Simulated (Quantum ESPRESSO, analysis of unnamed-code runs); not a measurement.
# Calculated records

Vibrations at O_Si (A centre) in Si (Fd-3m) from displaced atoms (Quantum ESPRESSO). The cell holds 54 atoms: 53 Si and 1 O. Cell: a = 11.600 Å, b = 11.600 Å, c = 11.600 Å, α = 60.0°, β = 60.0°, γ = 60.0°. It derives from Si. Nearest the centre at fractional (0.333, 0.667, 0.667): O35 at 1.05 Å, Si36 at 2.20 Å, Si30 at 2.21 Å, Si34 at 2.61 Å, Si18 at 2.61 Å, Si23 at 3.68 Å, Si29 at 3.69 Å, Si13 at 3.85 Å. The calculation used Quantum ESPRESSO plane-wave DFT, PBE, GBRV 1.5 PBE potentials; relaxation of all atoms of a defect supercell at fixed charge in a uniform background (and 2 further levels or steps) in Quantum ESPRESSO 7.5 and analysis of the unnamed code runs 0.2.0, with cutoff 612.256 eV, 117 bands, potential files O: o_pbe_v1.2.uspp.F.UPF, Si: si_pbe_v1.uspp.F.UPF, valence O: 6.0, Si: 4.0 e, potential kinds O: us, Si: us in one of its runs. The atoms displaced is 7. The highest modes are 788, 505, 478, 473 cm⁻¹ and the highest mode lies on are O35, share 0.78. It took 43 runs, 1.9 h in all on 4 MPI ranks of Arm Neoverse N1, shared host (the runs of this entry). The highest mode lies at 788 cm⁻¹, with a share of 0.78 on O35. In the relaxed cell the nearest neighbours of O35 are Si36 at 1.71 Å, Si30 at 1.71 Å and Si31 at 3.20 Å. The program's warnings: negative rho. Limits: harmonic modes at zero temperature, one cell at the zone centre, and PBE's own bond lengths, which move frequencies by a few per cent; hydrogen in a bridge or a short hydrogen bond is strongly anharmonic, and modes on the outer displaced atoms depend on the cut.

[Hosts, paths, dates, database ids (printed as entryN), source tags and the programs' standing remarks are cut or masked in the printed files.]
